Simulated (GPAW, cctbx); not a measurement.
## Reading charge transfer from structure factors

Be3Si2, P-3m1 (no. 164), a = 3.6917 Å, b = 3.6917 Å, c = 4.8715 Å, α = 90.00°, β = 90.00°, γ = 120.00°.

```csv
atom,mult.,x,y,z
Si1,2,1/3,2/3,0.1562
Be1,1,0,0,1/2
Be2,2,1/3,2/3,0.6485
```

The start was made by putting kin elements into a known structure type; the compound need not exist, or be stable, in this form.

Absolute values of the static structure factors of the conventional cell from DFT (PBE, GPAW) against free spherical atoms, in electrons:

```csv
hkl,d (Å),free atoms,crystal
001,4.872,6.74,6.51
100,3.197,10.64,10.79
101,2.673,17.73,17.68
1 0 -1,2.673,4.92,4.71
002,2.436,6.49,6.51
102,1.938,11.31,11.21
1 0 -2,1.938,22.66,22.56
110,1.846,22.44,22.21
111,1.726,5.52,5.54
003,1.624,14.47,14.34
```

**Question.** Which way does charge move, and which reflections show it best?

Project each element's phase sum on the total phase. |F| rises if density moves to atoms that scatter in phase and falls if it moves to atoms that scatter against it; the rule is for low angles, since changes of shape take over beyond. Where all elements are in phase the terms compete, and the compactness of the donor's and the acceptor's density matters too.

| hkl | Si in phase | Be in phase | change (e) | (%) |
| --- | --- | --- | --- | --- |
| 001 | +1.1 | -2.2 | -0.23 | -3.4 |
| 100 | +1.0 | 0.0 | +0.15 | +1.4 |
| 101 | +2.0 | -1.0 | -0.05 | -0.3 |
| 1 0 -1 | +0.9 | -1.8 | -0.21 | -4.2 |
| 002 | +0.8 | -0.4 | +0.02 | +0.3 |
| 102 | +1.2 | +0.4 | -0.11 | -1.0 |
| 1 0 -2 | +2.0 | +2.9 | -0.10 | -0.4 |
| 110 | +2.0 | +3.0 | -0.23 | -1.0 |

Low-angle reflections that set elements apart and change by more than 0.05 e: 001, 100, 1 0 -1 and 102 (101 and 002 hardly move and tell little). The signs fit a gain of density on Be and a loss on Si, apart from 100. The best witness is 1 0 -1, -4.2 %, where Be enters with -1.8. The real-space density agrees: Voronoi charges Si +0.08, Be -0.06 e. The shortest bond, Be–Be, has Δρ = +0.01 e/Å³ at its midpoint, with no localised bond charge.

Measured cost of the runs behind these results (Be3Si2), on shared hosts:

| program | run | level | atoms | k-mesh | cutoff | hardware | wall time |
| --- | --- | --- | --- | --- | --- | --- | --- |
| GPAW | relaxation | PBE | 5 | 6×6×4 | 570 eV | 4 MPI ranks of AMD EPYC 9R14 (Zen 4) | 27 s |
| GPAW | SCF and density | PBE | 5 | 7×7×5 | 450 eV | 4 MPI ranks of AMD EPYC 9R14 (Zen 4) | 5.7 s |
| cctbx | structure factors | – | – | – | – | 1 thread of AMD EPYC 9R14 (Zen 4) | 0.23 s |

Each time is that of one step. Some steps read the files of earlier runs, which need not all be listed here.

[Outputs are excerpts: Python notices, other lines and further rows are left out; steps that failed or that the build refused (PBEsol, TPSS) are not shown.]

[Logs are printed without paths, hosts, clocks, repeated set-up lines and the standing remarks that a program may print on its own settings, such as how far it seeks lower states.]
